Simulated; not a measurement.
**From PBE to G0W0: As2PtS2 (heterobilayer)**

How far does one-shot GW move the PBE gap of As2PtS2 (heterobilayer)?

Main program and level: unnamed code; PBE, then G0W0 on it, plane waves, PAW.

This is a report of a sequence of runs, with most program output left out.

In doubt: masses and optical values from hybrid runs of this build are listed as unsure (in some of the runs), which bears on the screening that GW takes from such a start.

**1. Starting point**

The cell holds 5 atoms: 1 Pt, 2 S and 2 As. Its edges and angles: a = 3.590 Å, b = 3.590 Å, c = 41.300 Å, α = 90.0°, β = 90.0°, γ = 120.0°. Regions: layer 1 (PtS2), 3 atoms (1 Pt and 2 S); layer 2 (As-hc), 2 atoms (2 As). Vacuum lies along c.

The start is a generated structure, not a measured one. In the band run's own cell and settings the largest force is 0.13 eV/Å. Spin-orbit coupling is left out unless a step names it. The Coulomb interaction is cut off across the vacuum.

**2. Relaxing the structure**

The structure is relaxed first.

This step: DFT, PBE-D3(BJ), plane waves, PAW; PAW set soft_1.

input.yaml reads:

```yaml
crystal:
  lattice:
    - [3.59, 0.0, 0.0]
    - [-1.795, 3.1090311996, 0.0]
    - [0.0, 0.0, 41.3]
  atoms:
    - { symbol: Pt, position: [0.0, 0.0, 0.4449152542] }
    - { symbol: S, position: [0.3333333333, 0.6666666667, 0.4749394673] }
    - { symbol: S, position: [0.6666666667, 0.3333333333, 0.4148910411] }
    - { symbol: As, position: [0.0, 0.0, 0.5851089589] }
    - { symbol: As, position: [0.6666666667, 0.3333333333, 0.5512106537] }
  periodic: [true, true, false]
kpoints:
  mp_grid: { grid: [6, 6, 1] }
hamiltonian:
  xc: pbe
  dispersion: d3bj
  pseudopotentials: { kind: paw, paw: { folder: soft_1 } }
scf:
  occupations: { method: fermi_dirac, width: 0.02 }
relax:
  f_tol: 0.01
  max_steps: 100
  cell: {}
output:
  write_density: true
  write_potential: true
  elf: true
  volumetric_format: npy
```

Launch:

```
> dft run input.yaml --threads 4 --pin off --max-ram 17510MiB --backend cpu --events-out ev --progress --plain --runs-dir out
```

It took 37 s on 4 threads of Arm Neoverse V1, shared host; peak memory 0.84 GiB.

Step by step:

```csv
step,energy less that of the first step (eV),largest force component (eV/Å),volume (Å³)
1,0.0000,0.2792,460.97
2,-0.0529,0.1171,453.96
3,-0.0864,0.1092,455.32
4,-0.1184,0.1503,460.19
5,-0.0992,0.2397,467.28
6,-0.1171,0.0576,468.37
7,-0.1207,0.0264,461.86
8,-0.1219,0.0324,464.60
9,-0.1221,0.0019,463.77
10*,-0.1223,0.0018,463.77
```

Relaxation steps marked * repeat the geometry before them on a plane-wave basis chosen anew for their cell, so energy and pressure can jump there. Relaxation steps 5, 6 were tried and not accepted.

Forces are held to the 6 operations that the run works with; a distortion that breaks them can't arise in this run.

```csv
cell as run,before,after,change
a (Å),3.590,3.601,+0.3 %
b (Å),3.590,3.601,+0.3 %
```

The atoms that moved most (Å, along periodic axes as changes of fractional coordinates times the final cell, across vacuum about the mean position):

```csv
atom,dx,dy,dz,length
As4,0.000,0.000,-0.645,0.645
As5,0.000,0.000,-0.606,0.606
S3,0.000,0.000,0.439,0.439
Pt1,0.000,0.000,0.427,0.427
S2,0.000,0.000,0.385,0.385
```

The relaxed structure:

```xyz
5
Lattice="3.6009 0.0000 0.0000 -1.8004 3.1185 0.0000 0.0000 0.0000 41.3000" Properties=species:S:1:pos:R:3
Pt    0.0000    0.0000   18.8020
S     0.0000    2.0790   19.9999
S     1.8004    1.0395   17.5740
As    0.0000    0.0000   23.5200
As    1.8004    1.0395   22.1591
```

**3. Bands along the symmetry lines**

Levels along a band path and on the mesh show where this functional puts the band edges.

This step: DFT, PBE, plane waves, PAW; PAW set soft_1.

The cell differs from the one that the last finished run ended in (c 41.300 → 35.100 Å).

input.yaml reads:

```yaml
crystal:
  lattice:
    - [3.6008887354, 0.0, 0.0]
    - [-1.8004443677, 3.1184611211, 0.0]
    - [0.0, 0.0, 35.1]
  atoms:
    - { symbol: Pt, position: [0.0, 0.0, 0.4502861351] }
    - { symbol: S, position: [0.3333333333, 0.6666666667, 0.4844125448] }
    - { symbol: S, position: [0.6666666667, 0.3333333333, 0.4152999303] }
    - { symbol: As, position: [0.0, 0.0, 0.5847000697] }
    - { symbol: As, position: [0.6666666667, 0.3333333333, 0.545929321] }
  periodic: [true, true, false]
kpoints:
  mp_grid: { grid: [6, 6, 1] }
  band_path:
    path:
      - [0, 0, 0]
      - [0.5, 0, 0]
      - [0.3333333333333, 0.3333333333333, 0]
      - [0, 0, 0]
    npoints: 10
hamiltonian:
  xc: pbe
  pseudopotentials: { kind: paw, paw: { folder: soft_1 } }
scf:
  occupations: { method: fermi_dirac, width: 0.02 }
  n_extra_bands: 5
output:
  eigenvalues: true
  forces: true
  stress: true
  write_density: true
  write_potential: true
  elf: true
  volumetric_format: npy
```

The job ended after 8.9 s (4 threads; peak memory 0.8 GiB).

Numbers from this step:

* filled bands: 30
* gap: 0.3449 eV
* valence top at: k = (0.033, 0.033, 0.000)
* conduction bottom at: k = (0.300, 0.000, 0.000)
* least direct gap: 0.9843 eV
* cell height: 35.10 Å
* thickness between outer atoms: 5.946 Å
* ionisation potential (top face): 4.476 eV
* electron affinity (top face): 4.131 eV

Over mesh and path the gap is 0.345 eV, from k = (0.033, 0.033, 0.000) to k = (0.300, 0.000, 0.000). The least direct gap found is 0.984 eV, at k = (0.100, 0.100, 0.000). The program's warnings for this run: xc potential rough in thin density.

The electronic bands at the labelled points (eV, zero at the top of the highest nominally filled band):

```csv
point,band 27,band 28,band 29,band 30,band 31,band 32,band 33,band 34
Γ,-1.95,-1.03,-1.03,-0.17,1.44,1.44,1.54,2.70
halfway,-2.08,-1.87,-1.83,-0.97,0.47,1.10,1.82,3.54
M,-3.45,-2.99,-2.80,-1.73,0.95,1.26,1.42,2.84
halfway,-3.18,-2.84,-2.41,-1.76,0.73,0.86,2.62,3.22
K,-3.17,-2.56,-2.35,-2.06,0.41,0.93,2.20,3.56
halfway,-2.29,-1.98,-1.77,-0.94,0.42,1.05,2.37,3.13
Γ,-1.95,-1.03,-1.03,-0.17,1.44,1.44,1.54,2.70
```

Valence density in the ca plane at fractional y = 0.333, with atoms of S and As within 0.2 Å of it. It is the smooth field of the valence electrons, not physical close to the nuclei.

Ten steps, logarithmic in the rise over the least value, from '0' (0 e/Å³) to '9' (31 e/Å³), each cell a mean:
```
00000000000000000011222111100001222111000000
00000000000000000123332110000012564210000000
00000000000000000123122100000014897210000000
00000000000000000123222100000013796210000000
00000000000000000012222110000012343110000000
00000000000000000001111111110001111111000000
00000000000000000000011222211000001111100000
00000000000000000000011222221100001111100000
00000000000000000000111221111000011111100000
```
Columns run along c (16.0 Å, from fractional 0.20 to 0.66 of the cell), rows up along a (3.6 Å). Atoms in or near the plane, at fractional coordinates: S at (0.42, 0.67), As at (0.55, 0.67).

Electrostatic potential energy in the ca plane at fractional y = 0.333, with atoms of S and As within 0.2 Å of it. With pseudopotentials it is smooth inside the atoms' cores, unlike the true potential.

Values in eV, 5 rows by 16 columns, each cell a mean:
```
  0   0   0  -2 -19 -12  -4  -3 -11 -17  -7  -2  -1   0   0   0
  0   0   0  -6 -29 -20  -2  -2 -12  -4 -11  -1   0   0   0   0
  0   0   0  -3 -21 -12  -3  -3 -11 -16  -7  -2  -1   0   0   0
  0   0   0   0  -3  -8  -9  -6  -3  -6  -9  -4  -1   0   0   0
  0   0   0   0  -3  -9 -10  -6  -3  -5 -10  -4  -1   0   0   0
```
Columns run along c (16.0 Å, from fractional 0.29 to 0.74 of the cell; values clipped at the 3rd and 97th percentile), rows up along a (3.6 Å). Atoms in or near the plane, at fractional coordinates: S at (0.42, 0.67), As at (0.55, 0.67).

**4. G0W0 on the 6×6×1 mesh**

G0W0 replaces the xc potential by a self-energy built once from the orbitals of the start. Levels are corrected in the window of bands that the input names, at points of the mesh.

This step: G0W0 on PBE, plane waves, PAW; PAW set soft_1.

input.yaml, the sections that differ from step 3:

```yaml
kpoints:
  mp_grid: { grid: [6, 6, 1] }
scf:
  occupations: { method: fixed }
  convergence: { dr2_threshold: 1.0e-10 }
gw:
  n_empty_bands: 581
  ecut_chi: 75.0
  qp_bands: [v2, c2]
  qp_kpoints: band_edges
  screening: { model: contour_deformation }
# crystal, hamiltonian: as in step 3
# output: removed
```

Wall time 12 min (4 threads); peak memory 7.2 GiB.

This step gave:

```yaml
bands_summed: 611
plane_waves_in_the_screening_matrix: 631
q_points_in_the_mesh: 36
g0w0_gap_over_the_corrected_points: 1.167 eV
k_of_the_valence_top: 0, 0, 0
k_of_the_conduction_bottom: 0, 0.3333, 0
starting_gap_on_the_mesh: 0.5506 eV
z_at_the_valence_top: 0.7282
z_at_the_conduction_bottom: 0.7185
least_direct_g0w0_gap_over_the_corrected_points: 1.905 eV
```

Over 6 of 7 irreducible mesh points the G0W0 gap is 1.167 eV, from k = Γ to k = (0.000, 0.333, 0.000). The PBE gap of this run on the mesh is 0.551 eV. The two states that bound the G0W0 gap lie that far apart at the start, so the correction of the gap is 1.167 − 0.551 = +0.616 eV. The program's warnings for this run: metallic iterate.

Labels follow the order of the start: v1 is the top filled band, c1 the lowest empty one; levels that stay degenerate share a row, the window can cut a multiplet, doubted levels are not marked in this list, bands outside the window were not corrected, and the list may be a part of the corrected levels. The levels before and after the correction (eV, zero at the valence-band top of each column):

```csv
,conduction bottom,valence top
Kohn-Sham,0.55,0.00
G0W0,1.17,0.00
```

```csv
,level,occupation,energy (eV)
Kohn-Sham,Γ v2,2,-0.862
Kohn-Sham,Γ v1,2,0.000
Kohn-Sham,Γ c1-c2,0,1.613
Kohn-Sham,(0 0.333 0) v2,2,-2.026
Kohn-Sham,(0 0.333 0) v1,2,-1.007
Kohn-Sham,(0 0.333 0) c1,0,0.551
Kohn-Sham,(0 0.333 0) c2,0,1.314
G0W0,Γ v2,2,-0.989
G0W0,Γ v1,2,0.000
G0W0,Γ c1-c2,0,2.277
G0W0,(0 0.333 0) v2,2,-2.053
G0W0,(0 0.333 0) v1,2,-1.077
G0W0,(0 0.333 0) c1,0,1.167
G0W0,(0 0.333 0) c2,0,1.999
```

The parts of the quasiparticle energy for the two states that bound the G0W0 gap, in eV on the run's own scale (QP = start + Σx + Σc − Vxc, with Σc at the quasiparticle energy):

```csv
edge,k,band,start,Σx,Σc,Vxc,Z,QP
valence top,Γ,30,−4.910,−14.432,0.206,−14.036,0.728,−5.101
conduction bottom,"(0.000, 0.333, 0.000)",31,−4.360,−15.436,−2.937,−18.799,0.719,−3.934
```

**5. Spin-orbit coupling in PBE**

This run has two-component orbitals with spin-orbit coupling.

This step: DFT, PBE with spin-orbit coupling, plane waves, PAW; PAW set soft_1.

input.yaml reads:

```yaml
crystal:
  lattice:
    - [3.6008887354, 0.0, 0.0]
    - [-1.8004443677, 3.1184611211, 0.0]
    - [0.0, 0.0, 35.1]
  atoms:
    - { symbol: Pt, position: [0.0, 0.0, 0.4502861351] }
    - { symbol: S, position: [0.3333333333, 0.6666666667, 0.4844125448] }
    - { symbol: S, position: [0.6666666667, 0.3333333333, 0.4152999303] }
    - { symbol: As, position: [0.0, 0.0, 0.5847000697] }
    - { symbol: As, position: [0.6666666667, 0.3333333333, 0.545929321] }
  periodic: [true, true, false]
kpoints:
  mp_grid: { grid: [6, 6, 1] }
  band_path:
    path:
      - [0.0, 0.0, 0.0]
      - [0.5, 0.0, 0.0]
      - [0.3333333333, 0.3333333333, 0.0]
      - [0.0333333333, 0.0333333333, 0.0]
      - [0.3, 0.0, 0.0]
      - [0.1, 0.1, 0.0]
    npoints: 1
hamiltonian:
  xc: pbe
  pseudopotentials: { kind: paw_fr, paw: { folder: soft_1 } }
scf:
  occupations: { method: fermi_dirac, width: 0.02 }
  n_extra_bands: 10
magnetization:
  noncollinear: true
  spin_orbit: true
output:
  eigenvalues: true
  forces: true
  stress: true
```

Elapsed: 34 s, on 4 threads; peak memory 2.2 GiB.

Numbers from this step:

| Quantity | Value |
| --- | --- |
| gap | 0.3117 eV |
| valence top at | k = (0.033, 0.033, 0.000) |
| conduction bottom at | k = (0.300, 0.000, 0.000) |
| least direct gap | 0.8377 eV |
| cell height | 35.10 Å |
| thickness between outer atoms | 5.946 Å |
| ionisation potential (top face) | 4.440 eV |
| electron affinity (top face) | 4.129 eV |

Over mesh and listed points the gap is 0.312 eV, from k = (0.033, 0.033, 0.000) to k = (0.300, 0.000, 0.000). The least direct gap found is 0.838 eV, at k = (0.100, 0.100, 0.000). PBE+SOC against PBE: 0.312 − 0.345 = −0.033 eV, with the same mesh, set of files (read in its fully relativistic form for the spin-orbit run) and cutoff, and both edges at the same k points. The spin-orbit run sees mesh and listed points alone, so its gap is an upper bound: the coupling can move an edge off these points, the more so as this crystal has no centre of inversion, and the change over the zone, its sign included where it is small, is not known.

**6. Side by side**

Each gap is the least one over the points named; times are wall times on shared hosts, not benchmarks. A G0W0 time includes the run's own self-consistent start. Runs with listed points see these and the mesh alone, so an edge that moves elsewhere is missed. Rows marked * are further runs, not shown as steps, whose inputs differ from the G0W0 step on the same start in the columns given; solver thresholds can differ too.

```csv
level,mesh,"files, cutoff","bands summed, screening",points,gap (eV),valence top,conduction bottom,least direct gap (eV),time
PBE,6×6×1,"soft_1 PAW, 420 eV",-,mesh and path,0.345,"(0.033, 0.033, 0.000)","(0.300, 0.000, 0.000)",0.984,8.9 s
PBE+SOC,6×6×1,"soft_1 PAW, 420 eV",-,mesh and listed points,0.312,"(0.033, 0.033, 0.000)","(0.300, 0.000, 0.000)",0.838,34 s
G0W0@PBE*,6×6×1,"soft_1 PAW, 420 eV","264, 41 eV",6 of 7 irreducible mesh points,1.127,Γ,"(0.000, 0.333, 0.000)",1.886,1.9 min
G0W0@PBE,6×6×1,"soft_1 PAW, 420 eV","611, 75 eV",6 of 7 irreducible mesh points,1.167,Γ,"(0.000, 0.333, 0.000)",1.905,12 min
```

**7. Outcome**

| Property | Result |
| --- | --- |
| PBE gap over mesh and path | 0.345 eV, from k = (0.033, 0.033, 0.000) to k = (0.300, 0.000, 0.000) |
| G0W0@PBE gap over 6 of 7 irreducible mesh points | 1.167 eV, from k = Γ to k = (0.000, 0.333, 0.000) |
| PBE+SOC gap over mesh and listed points | 0.312 eV |
| GW settings | 6×6×1 mesh, 581 empty bands, screening to 75 eV, PAW set soft_1 files |
| known limits | finite bands, screening cutoff and k mesh; no spin-orbit coupling in G0W0; no spin polarisation |

**Reading.** Over 6 of 7 irreducible mesh points the G0W0 gap is 1.167 eV, from k = Γ to k = (0.000, 0.333, 0.000). The PBE gap of this run on the mesh is 0.551 eV. The two states that bound the G0W0 gap lie that far apart at the start, so the correction of the gap is 1.167 − 0.551 = +0.616 eV. The valence state moves by −5.101 − (−4.910) = −0.191 eV and the conduction state by −3.934 − (−4.360) = +0.426 eV, on the run's own scale; with 264 bands the edge states move by +0.092 and +0.668 eV, so the split between the edges depends on the bands and cutoff. Over mesh and path, PBE puts the valence top at k = (0.033, 0.033, 0.000) and conduction bottom at k = (0.300, 0.000, 0.000), where no G0W0 correction was computed. The G0W0 gap over the whole zone is therefore not known from this run; at its settings it can only be equal to or under the 1.167 eV found, and no correction is carried over from another point. For the start itself the gap is 0.345 eV over mesh and path and 0.551 eV on the mesh of the G0W0 run. From 264 bands and 41 eV to 611 bands and 75 eV the gap moves by 1.167 − 1.127 = +0.040 eV; bands and screening cutoff rise together, so their parts are not told apart. Two runs can't test a law of convergence, so the limit is not known. G0W0 on other starts in this series, not shown as steps and not all at these settings: 1.374 eV on HSE06 (6×6×1, soft_1 PAW, 300 bands, 45 eV). PBE+SOC against PBE: 0.312 − 0.345 = −0.033 eV, with the same mesh, set of files (read in its fully relativistic form for the spin-orbit run) and cutoff, and both edges at the same k points. The spin-orbit run sees mesh and listed points alone, so its gap is an upper bound: the coupling can move an edge off these points, the more so as this crystal has no centre of inversion, and the change over the zone, its sign included where it is small, is not known. What spin-orbit coupling does to the G0W0 levels was not computed, so no sum with the G0W0 gap is formed. For the G0W0 step: the program's warnings for this run: metallic iterate. For the further run with 264 bands on the 6×6×1 mesh, the program warns: metallic iterate. The G0W0 runs are scalar-relativistic. The runs have no spin polarisation, and the cell holds Pt; whether a magnetic state lies lower is not shown here. Where d states form a band edge, one-shot GW is known to depend on its start; the orbital character of the edges was not analysed here. No pair of G0W0 runs that differ in the mesh alone is shown (6×6×1 is a supercell whose nearest images lie 22 Å apart), so the error from the mesh is not known here. G0W0 is shown with one set of atomic data (soft_1 PAW), so the error from the files is not known here.

[Paths, hosts, dates, memory and timing lines, banners, echoed tables and standing remarks are left out of the program output.]

[Logs are printed without paths, hosts, clocks, repeated set-up lines and the standing remarks that a program may print on its own settings, such as how far it seeks lower states.]

[Runs of the session that timed out or met a known fault of the program may be left out.]

[Cells called generated may have been cut or substituted from an entry of the Crystallography Open Database or the Materials Project.]

[Hosts, paths, dates, database ids (printed as entryN), source tags and the programs' standing remarks are cut or masked in the printed files.]
